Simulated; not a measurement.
**Gap series from Pb(100) / 4.75 Å vacuum / Pb(100)**

Wanted: the decay constant and apparent barrier from a series of gaps about Pb(100) / 4.75 Å vacuum / Pb(100).

Main program and level: unnamed code; plane-wave DFT, LDA, PAW files; density and current solved under bias between two reservoirs (Landauer), atoms on ideal sites; PAW set soft_1.

Most raw output is cut from this account.

## (1) Set-up

The cell holds 20 atoms: 20 Pb. Cell: a = 3.501 Å, b = 3.501 Å, c = 63.307 Å, α = 90.0°, β = 90.0°, γ = 90.0°. It derives from Pb. Regions: left lead, 10 atoms (10 Pb); right lead, 10 atoms (10 Pb). Vacuum lies along c.

## (2) The sweep at 4.75 Å

The density is solved on a 6×6 mesh with one point along the slab's normal, since vacuum closes the cell; the transmission takes a finer 12×12 mesh, because tunnelling weighs small parts of the zone. The current is taken at 300 K, and the energy step of 0.036 eV resolves that Fermi function; the density is filled with the wider smearing of 0.1 eV, which the coarser mesh needs. The outer part of each lead acts as a reservoir.

input.yaml

```yaml
crystal:
  lattice:
    - [3.5007442523, 0.0, 0.0]
    - [0.0, 3.5007442523, 0.0]
    - [0.0, 0.0, 63.3072]
  atoms:
    - { symbol: Pb, position: [0.0, 0.0, 0.1105719413] }
    - { symbol: Pb, position: [0.5, 0.5, 0.1496733389] }
    - { symbol: Pb, position: [0.0, 0.0, 0.1887747365] }
    - { symbol: Pb, position: [0.5, 0.5, 0.2278761342] }
    - { symbol: Pb, position: [0.0, 0.0, 0.2669775318] }
    - { symbol: Pb, position: [0.5, 0.5, 0.3060789294] }
    - { symbol: Pb, position: [0.0, 0.0, 0.345180327] }
    - { symbol: Pb, position: [0.5, 0.5, 0.3842817247] }
    - { symbol: Pb, position: [0.0, 0.0, 0.4233831223] }
    - { symbol: Pb, position: [0.5, 0.5, 0.4624845199] }
    - { symbol: Pb, position: [0.5, 0.5, 0.5375154801] }
    - { symbol: Pb, position: [0.0, 0.0, 0.5766168777] }
    - { symbol: Pb, position: [0.5, 0.5, 0.6157182753] }
    - { symbol: Pb, position: [0.0, 0.0, 0.654819673] }
    - { symbol: Pb, position: [0.5, 0.5, 0.6939210706] }
    - { symbol: Pb, position: [0.0, 0.0, 0.7330224682] }
    - { symbol: Pb, position: [0.5, 0.5, 0.7721238658] }
    - { symbol: Pb, position: [0.0, 0.0, 0.8112252635] }
    - { symbol: Pb, position: [0.5, 0.5, 0.8503266611] }
    - { symbol: Pb, position: [0.0, 0.0, 0.8894280587] }
kpoints:
  mp_grid: { grid: [6, 6, 1] }
hamiltonian:
  xc: lda
  pseudopotentials: { kind: paw, paw: { folder: soft_1 }, xc_functional: pbe }
scf:
  occupations: { method: fermi_dirac, width: 0.1 }
  max_iter: 80
output:
  current_voltage:
    leads: [[4, 6], [14, 16]]
    bias: [0.6]
    kmesh: [12, 12]
    de: 0.036
    electrode_ends: [9, 10]
  write_potential: true
  write_density: true
  volumetric_format: npy
  elf: true
```

Started as:

```sh
> dft run input.yaml --threads 4 --pin off --max-ram 15360MiB --backend cpu --events-out ev --progress --plain --runs-dir out
```

Elapsed: 8.8 min, on 4 threads of Arm Neoverse V1, shared host; peak memory 4.9 GiB.

This step gave:

```
free energy                               : -232080.8116 eV
energy at zero smearing                   : -232080.5777 eV
Fermi energy                              : 7.634 eV
conductance at 0 V                        : 1.73e14 S/m²
conductance at 0 V per cell               : 0.2733 G₀
current at 0.6 V                          : 1.19e-5 A
voltage drop at 0.6 V                     : 0.5397 V
cell area                                 : 12.26 Å²
I/V at the lowest positive bias, per cell : 0.2557 G₀
```

Cell area 12.255 Å². Table of current through one cell, I by bias:

| bias (V) | current through one cell, I (μA) |
| --- | --- |
| 0.000 | 0 |
| 0.600 | 11.9 |

Curves for up to five of the biases; the window between the two Fermi levels is ±V/2. Transmission per spin, zone mean against energy, zero at the mean Fermi level; read off at these points:

| energy (eV) | 0 V | 0.6 V |
| --- | --- | --- |
| -0.576 | - | 0.221 |
| -0.504 | - | 0.219 |
| -0.468 | - | 0.223 |
| -0.396 | - | 0.210 |
| -0.360 | - | 0.225 |
| -0.288 | 0.264 | 0.239 |
| -0.252 | 0.264 | 0.244 |
| -0.180 | 0.256 | 0.263 |
| -0.144 | 0.257 | 0.246 |
| -0.072 | 0.262 | 0.251 |
| -0.036 | 0.267 | 0.255 |
| 0.000 | 0.274 | 0.256 |
| 0.036 | 0.278 | 0.256 |
| 0.072 | 0.292 | 0.256 |
| 0.144 | 0.309 | 0.243 |
| 0.180 | 0.318 | 0.271 |
| 0.252 | 0.343 | 0.276 |
| 0.288 | 0.355 | 0.280 |
| 0.360 | - | 0.291 |
| 0.396 | - | 0.288 |
| 0.468 | - | 0.296 |
| 0.504 | - | 0.300 |
| 0.576 | - | 0.311 |

The open channels of the leads at 0 V, zone mean by energy, zero at the Fermi level:

| energy (eV) | channels left | channels right |
| --- | --- | --- |
| -0.288 | 1.49 | 1.49 |
| -0.252 | 1.49 | 1.49 |
| -0.216 | 1.49 | 1.49 |
| -0.180 | 1.49 | 1.49 |
| -0.144 | 1.44 | 1.44 |
| -0.108 | 1.47 | 1.47 |
| -0.072 | 1.58 | 1.58 |
| -0.036 | 1.58 | 1.58 |
| 0.000 | 1.58 | 1.58 |
| 0.036 | 1.58 | 1.58 |
| 0.072 | 1.52 | 1.52 |
| 0.108 | 1.52 | 1.52 |
| 0.144 | 1.52 | 1.52 |
| 0.180 | 1.52 | 1.52 |
| 0.216 | 1.56 | 1.56 |
| 0.252 | 1.56 | 1.56 |
| 0.288 | 1.56 | 1.56 |

The Hartree potential energy less that at 0 V, planar mean, 0.6 V by z:

| z (Å) | Hartree potential energy less that at 0 V, planar mean, 0.6 V (eV) |
| --- | --- |
| 0 | -0.0045 |
| 2 | 0.109 |
| 4 | 0.221 |
| 6 | 0.296 |
| 8 | 0.303 |
| 10 | 0.299 |
| 12 | 0.297 |
| 14 | 0.295 |
| 16 | 0.280 |
| 18 | 0.277 |
| 20 | 0.274 |
| 22 | 0.278 |
| 24 | 0.275 |
| 26 | 0.252 |
| 28 | 0.255 |
| 30 | 0.247 |
| 32 | -0.0865 |
| 34 | -0.280 |
| 36 | -0.252 |
| 38 | -0.258 |
| 40 | -0.265 |
| 42 | -0.269 |
| 44 | -0.264 |
| 46 | -0.278 |
| 48 | -0.282 |
| 50 | -0.292 |
| 52 | -0.294 |
| 54 | -0.295 |
| 56 | -0.296 |
| 58 | -0.282 |
| 60 | -0.191 |
| 62 | -0.0789 |

ELF in the ca plane at fractional y = 0.000, with atoms of Pb within 0.2 Å of it. It is the smooth field of the valence electrons, not physical close to the nuclei.

Ten even steps from '0' (0.00) to '9' (0.47), each cell a mean:
```
78401786321236882038863223468511599974100000
68877975322235788788743233457877999863100000
56788764333334678887533334456788888631000000
45555543444444455555433334445566654311000000
44444443444444444444333334445555543210000000
46677654333344567766433334455677776421000000
67899875333334689998643333456889999752100000
78634886322235785369753223468743799973100000
78300686421236871028863223568400499974200000
```
Columns run along c (16.0 Å, from fractional 0.72 to 0.97 of the cell), rows up along a (3.5 Å). Atoms in or near the plane, at fractional coordinates: Pb at (0.73, 0.00), Pb at (0.81, 0.00), Pb at (0.89, 0.00).

Valence density in the ca plane at fractional y = 0.000, with atoms of Pb within 0.2 Å of it. It is the smooth field of the valence electrons, not physical close to the nuclei.

Values in e/Å³, 5 rows by 16 columns, each cell a mean:
```
1.1 3.9 0.5 0.1 0.1 1.3 3.9 0.4 0.1 0.1 1.4 3.8 0.4 0.0 0.0 0.0
0.2 0.5 0.1 0.1 0.1 0.2 0.5 0.1 0.1 0.1 0.2 0.5 0.1 0.0 0.0 0.0
0.1 0.1 0.1 0.1 0.1 0.1 0.1 0.1 0.1 0.1 0.1 0.1 0.0 0.0 0.0 0.0
0.4 1.0 0.2 0.1 0.1 0.4 1.0 0.2 0.1 0.1 0.4 1.0 0.1 0.0 0.0 0.0
1.5 5.2 0.6 0.1 0.1 1.7 5.1 0.6 0.1 0.1 1.9 5.0 0.5 0.0 0.0 0.0
```
Columns run along c (16.0 Å, from fractional 0.72 to 0.97 of the cell), rows up along a (3.5 Å). Atoms in or near the plane, at fractional coordinates: Pb at (0.73, 0.00), Pb at (0.81, 0.00), Pb at (0.89, 0.00).

Electrostatic potential energy in the ca plane at fractional y = 0.000, with atoms of Pb within 0.2 Å of it. With pseudopotentials it is smooth inside the atoms' cores, unlike the true potential.

Ten even steps from '0' (-35 eV) to '9' (12 eV), each cell a mean:
```
72000058999998610101799999984000048999999999
86100379999999840015899999997200278999999999
98766899999999986678999999998766789999999999
99999999999999999899999999999999999999999999
99999999999999999999999999999999999999999999
99888899999999998889999999999888899999999999
97423689999999863247899999998533589999999999
84000168999999720003799999985000058999999999
72011058999998600101699999983011038999999999
```
Columns run along c (16.0 Å, from fractional 0.72 to 0.97 of the cell; values clipped at the 3rd and 97th percentile), rows up along a (3.5 Å). Atoms in or near the plane, at fractional coordinates: Pb at (0.73, 0.00), Pb at (0.81, 0.00), Pb at (0.89, 0.00).

I/V at 0.6 V is 0.2557 G0 per cell.

By hand: at 0.6 V the transmission averages 0.256 per spin between −V/2 and V/2, so I ≈ G0 T V = 7.748×10⁻⁵ S × 0.256 × 0.6 V = 1.2e-5 A, against 1.2e-5 A from the program's sum.

## (3) The sweep at 6.5 Å, gap 6.5 A, plane to plane

The electrodes are moved to 6.5 Å; the physical settings stay.

The cell differs from the one that the last finished run ended in (c 63.307 → 65.057 Å).

input.yaml

```yaml
crystal:
  lattice:
    - [3.5007442523, 0.0, 0.0]
    - [0.0, 3.5007442523, 0.0]
    - [0.0, 0.0, 65.0572]
  atoms:
    - { symbol: Pb, position: [0.0, 0.0, 0.1075976218] }
    - { symbol: Pb, position: [0.5, 0.5, 0.1456472151] }
    - { symbol: Pb, position: [0.0, 0.0, 0.1836968083] }
    - { symbol: Pb, position: [0.5, 0.5, 0.2217464016] }
    - { symbol: Pb, position: [0.0, 0.0, 0.2597959949] }
    - { symbol: Pb, position: [0.5, 0.5, 0.2978455882] }
    - { symbol: Pb, position: [0.0, 0.0, 0.3358951815] }
    - { symbol: Pb, position: [0.5, 0.5, 0.3739447748] }
    - { symbol: Pb, position: [0.0, 0.0, 0.411994368] }
    - { symbol: Pb, position: [0.5, 0.5, 0.4500439613] }
    - { symbol: Pb, position: [0.5, 0.5, 0.5499560387] }
    - { symbol: Pb, position: [0.0, 0.0, 0.588005632] }
    - { symbol: Pb, position: [0.5, 0.5, 0.6260552252] }
    - { symbol: Pb, position: [0.0, 0.0, 0.6641048185] }
    - { symbol: Pb, position: [0.5, 0.5, 0.7021544118] }
    - { symbol: Pb, position: [0.0, 0.0, 0.7402040051] }
    - { symbol: Pb, position: [0.5, 0.5, 0.7782535984] }
    - { symbol: Pb, position: [0.0, 0.0, 0.8163031917] }
    - { symbol: Pb, position: [0.5, 0.5, 0.8543527849] }
    - { symbol: Pb, position: [0.0, 0.0, 0.8924023782] }
kpoints:
  mp_grid: { grid: [6, 6, 1] }
hamiltonian:
  xc: lda
  pseudopotentials: { kind: paw, paw: { folder: soft_1 }, xc_functional: pbe }
scf:
  occupations: { method: fermi_dirac, width: 0.1 }
  max_iter: 80
output:
  current_voltage:
    leads: [[4, 6], [14, 16]]
    bias: [0.6]
    kmesh: [12, 12]
    de: 0.036
    electrode_ends: [9, 10]
  write_potential: true
  write_density: true
  volumetric_format: npy
```

The job ended after 8.6 min (4 threads; peak memory 4.5 GiB).

This step gave:

- free energy: -232080.7179 eV
- energy at zero smearing: -232080.4852 eV
- Fermi energy: 7.326 eV
- conductance at 0 V: 9.25e12 S/m²
- conductance at 0 V per cell: 0.01464 G₀
- current at 0.6 V: 6.52e-7 A
- voltage drop at 0.6 V: 0.5948 V
- I/V at the lowest positive bias, per cell: 0.01402 G₀

Cell area 12.255 Å². Table of current through one cell, I by bias:

| bias (V) | current through one cell, I (μA) |
| --- | --- |
| 0.000 | 0 |
| 0.600 | 0.652 |

I/V at 0.6 V is 0.01402 G0 per cell, against 0.2557 at 4.75 Å.

## (4) Gap of 3.25 Å, plane to plane

The gap changes to 3.25 Å.

The cell differs from the one that the last finished run ended in (c 65.057 → 61.807 Å).

input.yaml, the sections that differ from step 3:

```yaml
crystal:
  lattice:
    - [3.5007442523, 0.0, 0.0]
    - [0.0, 3.5007442523, 0.0]
    - [0.0, 0.0, 61.8072]
  atoms:
    - { symbol: Pb, position: [0.0, 0.0, 0.1132554136] }
    - { symbol: Pb, position: [0.5, 0.5, 0.1533057637] }
    - { symbol: Pb, position: [0.0, 0.0, 0.1933561139] }
    - { symbol: Pb, position: [0.5, 0.5, 0.233406464] }
    - { symbol: Pb, position: [0.0, 0.0, 0.2734568141] }
    - { symbol: Pb, position: [0.5, 0.5, 0.3135071642] }
    - { symbol: Pb, position: [0.0, 0.0, 0.3535575143] }
    - { symbol: Pb, position: [0.5, 0.5, 0.3936078645] }
    - { symbol: Pb, position: [0.0, 0.0, 0.4336582146] }
    - { symbol: Pb, position: [0.5, 0.5, 0.4737085647] }
    - { symbol: Pb, position: [0.5, 0.5, 0.5262914353] }
    - { symbol: Pb, position: [0.0, 0.0, 0.5663417854] }
    - { symbol: Pb, position: [0.5, 0.5, 0.6063921355] }
    - { symbol: Pb, position: [0.0, 0.0, 0.6464424857] }
    - { symbol: Pb, position: [0.5, 0.5, 0.6864928358] }
    - { symbol: Pb, position: [0.0, 0.0, 0.7265431859] }
    - { symbol: Pb, position: [0.5, 0.5, 0.766593536] }
    - { symbol: Pb, position: [0.0, 0.0, 0.8066438861] }
    - { symbol: Pb, position: [0.5, 0.5, 0.8466942363] }
    - { symbol: Pb, position: [0.0, 0.0, 0.8867445864] }
# kpoints, hamiltonian, scf, output: as in step 3
```

Wall time 8.6 min (4 threads); peak memory 4.3 GiB; 31 min of CPU time.

Numbers from this step:

```
free energy                               : -232081.1972 eV
energy at zero smearing                   : -232080.9555 eV
Fermi energy                              : 7.906 eV
conductance at 0 V                        : 6.60e14 S/m²
conductance at 0 V per cell               : 1.044 G₀
current at 0.6 V                          : 4.64e-5 A
voltage drop at 0.6 V                     : 0.3373 V
I/V at the lowest positive bias, per cell : 0.9986 G₀
```

Cell area 12.255 Å². The current through one cell, I by bias:

| bias (V) | current through one cell, I (μA) |
| --- | --- |
| 0.000 | 0 |
| 0.600 | 46.4 |

I/V at 0.6 V is 0.9986 G0 per cell, against 0.01402 at 6.5 Å.

By hand for the two widest gaps: β = ln(0.256/0.0140) / (6.5 − 4.75) Å = 1.66 Å⁻¹, and ħ²β²/8m = 0.9525 eV Å² × β² = 2.62 eV.

## (5) All levels side by side

Times are for 4 threads of Arm Neoverse V1, shared host. Results by setting:

| no. | gap (A, plane to plane) | I/V at the lowest positive bias, per cell (G₀) | current at 0.6 V (A) | time | memory (GiB) |
| --- | --- | --- | --- | --- | --- |
| 1 | 3.25 | 0.9986 | 4.64e-5 | 8.6 min | 4.3 |
| 2 | 4.75 | 0.2557 | 1.19e-5 | 8.8 min | 4.9 |
| 3 | 6.5 | 0.01402 | 6.52e-7 | 8.6 min | 4.5 |

The runs together. The transmission per spin at 0 V, zone mean by energy, zero at the Fermi level:

| energy (eV) | 3.25 | 4.75 | 6.5 |
| --- | --- | --- | --- |
| -0.288 | 1.06 | 0.264 | 0.0130 |
| -0.252 | 1.05 | 0.264 | 0.0131 |
| -0.216 | 1.05 | 0.260 | 0.0131 |
| -0.180 | 1.03 | 0.256 | 0.0132 |
| -0.144 | 0.984 | 0.257 | 0.0136 |
| -0.108 | 0.984 | 0.257 | 0.0133 |
| -0.072 | 1.04 | 0.262 | 0.0137 |
| -0.036 | 1.05 | 0.267 | 0.0142 |
| 0.000 | 1.05 | 0.274 | 0.0147 |
| 0.036 | 1.05 | 0.278 | 0.0150 |
| 0.072 | 0.991 | 0.292 | 0.0157 |
| 0.108 | 1.00 | 0.296 | 0.0150 |
| 0.144 | 1.05 | 0.309 | 0.0162 |
| 0.180 | 1.05 | 0.318 | 0.0167 |
| 0.216 | 1.05 | 0.329 | 0.0171 |
| 0.252 | 1.06 | 0.343 | 0.0177 |
| 0.288 | 1.06 | 0.355 | 0.0183 |

## (6) Outcome

| Quantity | Value |
| --- | --- |
| I/V at 0.6 V, gap 3.25 Å | 0.9986 G0 per cell |
| I/V at 0.6 V, gap 4.75 Å | 0.2557 G0 per cell |
| I/V at 0.6 V, gap 6.5 Å | 0.01402 G0 per cell |
| decay constant β over all gaps | 1.32 Å⁻¹ |
| decay constant β between the two widest gaps | 1.66 Å⁻¹ |
| apparent barrier ħ²β²/8m from the widest gaps | 2.62 eV |

In words: Between the two widest gaps the current (at 0.6 V) falls by a factor of 5.3 per ångström (β = 1.7 Å⁻¹), an apparent barrier of 2.6 eV. The gaps are counted from plane to plane of nuclei. Over all gaps β is 1.3 Å⁻¹, lower, since the current saturates towards contact (1.00 G0 per cell at 3.25 Å). An apparent barrier under the work function is expected while the two surface potentials overlap. At 0.6 V the share of the bias that falls between the cuts in the two leads rises from 56 % at 3.25 Å to 99.1 % at 6.5 Å. On every other k-point the current at 4.75 Å differs by up to 13 % (at 0.6 V), so the mesh isn't converged. Spin-orbit coupling is left out, which matters for Pb.

[Logs are printed without paths, hosts, clocks, repeated set-up lines and the standing remarks that a program may print on its own settings, such as how far it seeks lower states.]

[Hosts, paths, dates, database ids (printed as entryN), source tags and the programs' standing remarks are cut or masked in the printed files.]
